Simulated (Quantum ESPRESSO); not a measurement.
# GaN (6H polytype, cell built by hand): band edges, effective masses and transport, part 2 of 7

Aim: where do the bands of GaN (6H polytype, cell built by hand) have their extrema, how heavy are electrons and holes, and what Seebeck coefficient follows?

Quantum ESPRESSO 7.5; DFT PBEsol, scalar-relativistic, plane waves, GBRV ultrasoft pseudopotentials.

So far, gap on the ground-state mesh (eV): step 2 (a first look on a coarse mesh) 1.72.

## (3) Relaxing the structure

Band edges move by tens of meV for each per cent of volume, so cell and ions are relaxed before anything is read from the bands.

File relax.in:

```
&CONTROL
  calculation   = 'vc-relax'
  prefix        = 'x'
  outdir        = './tmp'
  pseudo_dir    = './pseudo'
  tprnfor       = .true.
  tstress       = .true.
  forc_conv_thr = 2.0d-05
  etot_conv_thr = 1.0d-07
  nstep         = 40
/
&SYSTEM
  ibrav       = 0
  nat         = 12
  ntyp        = 2
  ecutwfc     = 45.0
  ecutrho     = 270.0
  occupations = 'fixed'
  nbnd        = 74
/
&ELECTRONS
  conv_thr         = 1.0d-11
  mixing_beta      = 0.7
  electron_maxstep = 100
/
&IONS
/
&CELL
  press_conv_thr = 0.1
/
ATOMIC_SPECIES
 Ga     69.7230  Ga.upf
 N      14.0070  N.upf
CELL_PARAMETERS angstrom
     3.189000000    0.000000000    0.000000000
    -1.594500000    2.761755000    0.000000000
     0.000000000    0.000000000   15.622846000
ATOMIC_POSITIONS crystal
 Ga     0.000000000   0.000000000   0.000000000
 Ga     0.333333000   0.666667000   0.166667000
 Ga     0.666667000   0.333333000   0.333333000
 Ga     0.000000000   0.000000000   0.500000000
 Ga     0.666667000   0.333333000   0.666667000
 Ga     0.333333000   0.666667000   0.833333000
 N      0.000000000   0.000000000   0.125000000
 N      0.333333000   0.666667000   0.291667000
 N      0.666667000   0.333333000   0.458333000
 N      0.000000000   0.000000000   0.625000000
 N      0.666667000   0.333333000   0.791667000
 N      0.333333000   0.666667000   0.958333000
K_POINTS automatic
 9 9 2 0 0 0
```

Started as:

```sh
$ OMP_NUM_THREADS=1 mpirun -n 4 pw.x -nk 4 -in relax.in > relax.out
```

The program printed:

```text
[banner, memory and clock lines left out]
Program PWSCF v.7.5

     Message from routine setup:
     using ibrav=0 with symmetry is DISCOURAGED, use correct ibrav instead

     G-vector sticks info

     bravais-lattice index     =            0
     lattice parameter (alat)  =       6.0263  a.u.
     unit-cell volume          =     928.5310 (a.u.)^3
     number of atoms/cell      =           12
     number of atomic types    =            2
     number of electrons       =       144.00
     number of Kohn-Sham states=           74
     kinetic-energy cutoff     =      45.0000  Ry
     charge density cutoff     =     270.0000  Ry
     scf convergence threshold =      1.0E-11
     mixing beta               =       0.7000
     number of iterations used =            8  plain     mixing
     energy convergence thresh.=      1.0E-07
     force convergence thresh. =      2.0E-05
     press convergence thresh. =      1.0E-01
     Exchange-correlation= SLA  PW   PSX  PSC
                           (   1   4  10   8   0   0   0)
     nstep                     =           40

     celldm(1)=   6.026337  celldm(2)=   0.000000  celldm(3)=   0.000000
     celldm(4)=   0.000000  celldm(5)=   0.000000  celldm(6)=   0.000000

     crystal axes: (cart. coord. in units of alat)
               a(1) = (   1.000000   0.000000   0.000000 )
               a(2) = (  -0.500000   0.866025   0.000000 )
               a(3) = (   0.000000   0.000000   4.898980 )

     reciprocal axes: (cart. coord. in units 2 pi/alat)
               b(1) = (  1.000000  0.577350 -0.000000 )
               b(2) = (  0.000000  1.154701  0.000000 )
               b(3) = (  0.000000 -0.000000  0.204124 )

     PseudoPot. # 1 for Ga read from file:
     ./pseudo/Ga.upf
     Pseudo is Ultrasoft + core correction, Zval = 19.0
     Using radial grid of  871 points,  6 beta functions with:
                l(1) =   0
                l(2) =   0
                l(3) =   1
                l(4) =   1
                l(5) =   2
                l(6) =   2
     Q(r) pseudized with  8 coefficients,  rinner =    1.250   1.250   1.250
                                                       1.250   1.250

     PseudoPot. # 2 for N  read from file:
     ./pseudo/N.upf
     Pseudo is Ultrasoft + core correction, Zval =  5.0
     Using radial grid of  729 points,  4 beta functions with:
                l(1) =   0
                l(2) =   0
                l(3) =   1
                l(4) =   1
     Q(r) pseudized with  8 coefficients,  rinner =    0.900   0.900   0.900

     atomic species   valence    mass     pseudopotential
     Ga               19.00    69.72300     Ga( 1.00)
     N                 5.00    14.00700     N ( 1.00)

     12 Sym. Ops. (no inversion) found ( 6 have fractional translation)

   Cartesian axes

     site n.     atom                  positions (alat units)
         1        Ga     tau(   1) = (   0.0000000   0.0000000   0.0000000  )
         2        Ga     tau(   2) = (  -0.0000005   0.5773506   0.8164982  )
         3        Ga     tau(   3) = (   0.5000005   0.2886748   1.6329916  )
         4        Ga     tau(   4) = (   0.0000000   0.0000000   2.4494898  )
         5        Ga     tau(   5) = (   0.5000005   0.2886748   3.2659880  )
         6        Ga     tau(   6) = (  -0.0000005   0.5773506   4.0824814  )
         7        N      tau(   7) = (   0.0000000   0.0000000   0.6123725  )
         8        N      tau(   8) = (  -0.0000005   0.5773506   1.4288707  )
         9        N      tau(   9) = (   0.5000005   0.2886748   2.2453640  )
        10        N      tau(  10) = (   0.0000000   0.0000000   3.0618623  )
        11        N      tau(  11) = (   0.5000005   0.2886748   3.8783605  )
        12        N      tau(  12) = (  -0.0000005   0.5773506   4.6948538  )

     number of k points=    24
                       cart. coord. in units 2pi/alat
        k(    1) = (   0.0000000   0.0000000   0.0000000), wk =   0.0123457
        k(    2) = (   0.0000000   0.0000000  -0.1020621), wk =   0.0123457
        k(    3) = (   0.0000000   0.1283001   0.0000000), wk =   0.0740741
        k(    4) = (   0.0000000   0.1283001  -0.1020621), wk =   0.0740741
        k(    5) = (   0.0000000   0.2566001   0.0000000), wk =   0.0740741
        k(    6) = (   0.0000000   0.2566001  -0.1020621), wk =   0.0740741
        k(    7) = (   0.0000000   0.3849002   0.0000000), wk =   0.0740741
        k(    8) = (   0.0000000   0.3849002  -0.1020621), wk =   0.0740741
        k(    9) = (   0.0000000   0.5132002   0.0000000), wk =   0.0740741
        k(   10) = (   0.0000000   0.5132002  -0.1020621), wk =   0.0740741
        k(   11) = (   0.1111111   0.1924501   0.0000000), wk =   0.0740741
        k(   12) = (   0.1111111   0.1924501  -0.1020621), wk =   0.0740741
        k(   13) = (   0.1111111   0.3207502   0.0000000), wk =   0.1481481
        k(   14) = (   0.1111111   0.3207502  -0.1020621), wk =   0.1481481
        k(   15) = (   0.1111111   0.4490502   0.0000000), wk =   0.1481481
        k(   16) = (   0.1111111   0.4490502  -0.1020621), wk =   0.1481481
[...]
Dense  grid:    69707 G-vectors     FFT dimensions: (  32,  32, 160)

     Smooth grid:    37837 G-vectors     FFT dimensions: (  25,  25, 128)

     Initial potential from superposition of free atoms

     starting charge     137.9999, renormalised to     144.0000
     Starting wfcs are   96 randomized atomic wfcs

     per-process dynamical memory:    98.9 Mb

     Self-consistent Calculation

     iteration #  1     ecut=    45.00 Ry     beta= 0.70
     Davidson diagonalization with overlap
     ethr =  1.00E-02,  avg # of iterations =  2.7

     total energy              =   -2592.80649213 Ry
     estimated scf accuracy    <      30.33668103 Ry

     iteration #  2     ecut=    45.00 Ry     beta= 0.70
     Davidson diagonalization with overlap
     ethr =  1.00E-02,  avg # of iterations =  3.0

     total energy              =   -2606.81578102 Ry
     estimated scf accuracy    <      29.20696492 Ry

     iteration #  3     ecut=    45.00 Ry     beta= 0.70
     Davidson diagonalization with overlap
     ethr =  1.00E-02,  avg # of iterations =  2.6

     total energy              =   -2610.95794190 Ry
     estimated scf accuracy    <       1.26804864 Ry

     iteration #  4     ecut=    45.00 Ry     beta= 0.70
     Davidson diagonalization with overlap
     ethr =  8.81E-04,  avg # of iterations =  2.1

     total energy              =   -2610.95719825 Ry
     estimated scf accuracy    <       0.22772373 Ry

     iteration #  5     ecut=    45.00 Ry     beta= 0.70
     Davidson diagonalization with overlap
[...]
7        N      tau(   7) = (  -0.0000000  -0.0000000   0.6108388  )
         8        N      tau(   8) = (  -0.0000005   0.5756456   1.4238649  )
         9        N      tau(   9) = (   0.4985239   0.2878224   2.2375177  )
        10        N      tau(  10) = (  -0.0000000   0.0000000   3.0514073  )
        11        N      tau(  11) = (   0.4985239   0.2878224   3.8644334  )
        12        N      tau(  12) = (  -0.0000005   0.5756456   4.6780862  )

     number of k points=    24
                       cart. coord. in units 2pi/alat
[...]
k(   17) = (   0.1114402   0.5790603  -0.0000000), wk =   0.0740741
        k(   18) = (   0.1114402   0.5790603  -0.1024351), wk =   0.0740741
        k(   19) = (   0.2228804   0.3860402  -0.0000000), wk =   0.0740741
        k(   20) = (   0.2228804   0.3860402  -0.1024351), wk =   0.0740741
        k(   21) = (   0.2228804   0.5147203  -0.0000000), wk =   0.1481481
        k(   22) = (   0.2228804   0.5147203  -0.1024351), wk =   0.1481481
        k(   23) = (   0.3343206   0.5790603  -0.0000000), wk =   0.0246914
        k(   24) = (   0.3343206   0.5790603  -0.1024351), wk =   0.0246914

     Dense  grid:    69033 G-vectors     FFT dimensions: (  32,  32, 160)

     Smooth grid:    37439 G-vectors     FFT dimensions: (  25,  25, 128)

     Check: negative core charge=   -0.000001

     Initial potential from superposition of free atoms

     starting charge     137.9999, renormalised to     144.0000
     Starting wfcs are   96 randomized atomic wfcs

     per-process dynamical memory:    98.6 Mb

     Self-consistent Calculation

[...]
c_bands:  1 eigenvalues not converged
     c_bands:  1 eigenvalues not converged
[...]
total energy              =   -2611.01567035 Ry
[...]
iteration # 11     ecut=    45.00 Ry     beta= 0.70
     Davidson diagonalization with overlap
     ethr =  5.50E-10,  avg # of iterations =  3.5

     total energy              =   -2611.01567044 Ry
     estimated scf accuracy    <       0.00000025 Ry

     iteration # 12     ecut=    45.00 Ry     beta= 0.70
     Davidson diagonalization with overlap
     ethr =  1.71E-10,  avg # of iterations =  2.2

     total energy              =   -2611.01567049 Ry
     estimated scf accuracy    <       0.00000001 Ry

     iteration # 13     ecut=    45.00 Ry     beta= 0.70
     Davidson diagonalization with overlap
     ethr =  7.05E-12,  avg # of iterations =  3.7

     total energy              =   -2611.01567049 Ry
     estimated scf accuracy    <          2.4E-09 Ry

     iteration # 14     ecut=    45.00 Ry     beta= 0.70
     Davidson diagonalization with overlap
     ethr =  1.64E-12,  avg # of iterations =  3.2

     total energy              =   -2611.01567049 Ry
     estimated scf accuracy    <          4.6E-10 Ry

     iteration # 15     ecut=    45.00 Ry     beta= 0.70
     Davidson diagonalization with overlap
     ethr =  3.23E-13,  avg # of iterations =  2.8

     total energy              =   -2611.01567049 Ry
     estimated scf accuracy    <          3.1E-11 Ry

     iteration # 16     ecut=    45.00 Ry     beta= 0.70
     Davidson diagonalization with overlap
     ethr =  1.00E-13,  avg # of iterations =  2.1

     total energy              =   -2611.01567049 Ry
     estimated scf accuracy    <          7.7E-12 Ry

     iteration # 17     ecut=    45.00 Ry     beta= 0.70
     Davidson diagonalization with overlap
     ethr =  1.00E-13,  avg # of iterations =  1.5

     total energy              =   -2611.01567049 Ry
     estimated scf accuracy    <          4.8E-13 Ry

     iteration # 18     ecut=    45.00 Ry     beta= 0.70
     Davidson diagonalization with overlap
     ethr =  1.00E-13,  avg # of iterations =  1.0

     End of self-consistent calculation

          k = 0.0000 0.0000 0.0000 (  4647 PWs)   bands (ev):

[...]
k =-0.0000-0.0000-0.1024 (  4694 PWs)   bands (ev):

[...]
k =-0.0000 0.1287-0.0000 (  4729 PWs)   bands (ev):

[...]
k =-0.0000 0.1287-0.1024 (  4714 PWs)   bands (ev):

[...]
k =-0.0000 0.2574-0.0000 (  4723 PWs)   bands (ev):

[...]
k =-0.0000 0.2574-0.1024 (  4730 PWs)   bands (ev):

[...]
k =-0.0000 0.3860-0.0000 (  4693 PWs)   bands (ev):

[...]
k =-0.0000 0.3860-0.1024 (  4696 PWs)   bands (ev):

[...]
k =-0.0000 0.5147-0.0000 (  4677 PWs)   bands (ev):

[...]
k =-0.0000 0.5147-0.1024 (  4676 PWs)   bands (ev):

[...]
k = 0.1114 0.5791-0.0000 (  4678 PWs)   bands (ev):

[...]
14.9293  15.3639

          k = 0.1114 0.5791-0.1024 (  4672 PWs)   bands (ev):

[...]
15.0365  15.0365

          k = 0.2229 0.3860-0.0000 (  4686 PWs)   bands (ev):

[...]
16.2199  16.3989

          k = 0.2229 0.3860-0.1024 (  4670 PWs)   bands (ev):

[...]
16.2288  16.2288

          k = 0.2229 0.5147-0.0000 (  4663 PWs)   bands (ev):

[...]
15.8031  16.2348

          k = 0.2229 0.5147-0.1024 (  4654 PWs)   bands (ev):

[...]
16.0122  16.0122

          k = 0.3343 0.5791-0.0000 (  4692 PWs)   bands (ev):

[...]
16.3498  16.3502

          k = 0.3343 0.5791-0.1024 (  4674 PWs)   bands (ev):

[...]
-81.6767 -81.6767 -81.6766 -81.6766 -81.6502 -81.6502 -81.6491 -81.6491
   -81.6490 -81.6490  -4.0839  -4.0839  -4.0473  -4.0473  -4.0434  -4.0434
    -2.5225  -2.5225  -2.4767  -2.4767  -2.4369  -2.4369  -2.3874  -2.3874
    -2.3757  -2.3757  -2.3717  -2.3717  -2.3172  -2.3172  -2.2972  -2.2972
    -2.2877  -2.2877  -2.2604  -2.2604  -2.2324  -2.2324  -2.2313  -2.2313
    -0.5279  -0.5279  -0.4926  -0.4926  -0.4797  -0.4797   4.6752   4.6752
     4.7614   4.7614   5.0375   5.0375   6.1552   6.1552   6.6999   6.6999
     7.1497   7.1497   8.4188   8.4188   8.7248   8.7248   8.9544   8.9544
    16.4662  16.4663

     highest occupied, lowest unoccupied level (ev):    10.8265   12.6122

!    total energy              =   -2611.01567049 Ry
     estimated scf accuracy    <          1.6E-13 Ry

     The total energy is the sum of the following terms:
     one-electron contribution =   -2017.84990624 Ry
     hartree contribution      =    1084.85412037 Ry
     xc contribution           =    -320.85822261 Ry
     ewald contribution        =   -1357.16166202 Ry

     convergence has been achieved in  18 iterations

     Forces acting on atoms (cartesian axes, Ry/au):

[...]
atom    5 type  1   force =     0.00000000    0.00000000    0.00001006
     atom    6 type  1   force =     0.00000000   -0.00000000    0.00000499
     atom    7 type  2   force =    -0.00000000   -0.00000000   -0.00000347
     atom    8 type  2   force =    -0.00000000    0.00000000   -0.00001292
     atom    9 type  2   force =    -0.00000000   -0.00000000    0.00000836
     atom   10 type  2   force =    -0.00000000   -0.00000000   -0.00000347
     atom   11 type  2   force =     0.00000000    0.00000000   -0.00001292
     atom   12 type  2   force =    -0.00000000   -0.00000000    0.00000836

     Total force =     0.000029     Total SCF correction =     0.000003
     SCF correction compared to forces is large: reduce conv_thr to get better values

     Computing stress (Cartesian axis) and pressure

          total   stress  (Ry/bohr**3)                   (kbar)     P=       -0.22
  -0.00000146   0.00000000  -0.00000000           -0.21        0.00       -0.00
   0.00000000  -0.00000146   0.00000000            0.00       -0.21        0.00
   0.00000000  -0.00000000  -0.00000148            0.00       -0.00       -0.22

     XML data file, charge density, pseudopotentials, collected wavefunctions
```

Wall time 7 min (4 MPI ranks of Arm Neoverse V1, shared host); peak memory 0.19 GiB.

Step by step:

| step | energy less that of the first step (eV) | largest force (eV/Å) | volume (Å³) |
| --- | --- | --- | --- |
| 1 | 0.0000 | 0.0599 | 137.59 |
| 2 | -0.0077 | 0.0238 | 136.33 |
| 3 | -0.0077 | 0.0140 | 136.28 |
| 4 | -0.0078 | 0.0044 | 136.26 |
| 5 | -0.0078 | 0.0017 | 136.28 |
| 6 | -0.0078 | 0.0004 | 136.28 |
| 7 | -0.0009 | 0.0003 | 136.28 |

| conventional cell, symmetrised | before | after | change |
| --- | --- | --- | --- |
| a (Å) | 3.189 | 3.180 | -0.3 % |
| b (Å) | 3.189 | 3.180 | -0.3 % |
| c (Å) | 15.623 | 15.566 | -0.4 % |
| volume (Å³/atom) | 11.47 | 11.36 | -1.0 % |

Numbers from this step:

| Quantity | Value |
| --- | --- |
| free energy | -35524.6780 eV |
| energy per atom | -2960.3898 eV |
| volume per atom | 11.36 Å³ |
| pressure | -0.02133 GPa |
| gap on the ground-state mesh | 1.786 eV |

The cell shrank by 1.0 % in volume.

[end of part 2 of 7]

[Launcher and loader lines and one remark on files are left out of these logs.]

[Logs are printed without paths, hosts, clocks, repeated set-up lines and the standing remarks that a program may print on its own settings, such as how far it seeks lower states.]

[Hosts, paths, dates, database ids (printed as entryN), source tags and the programs' standing remarks are cut or masked in the printed files.]
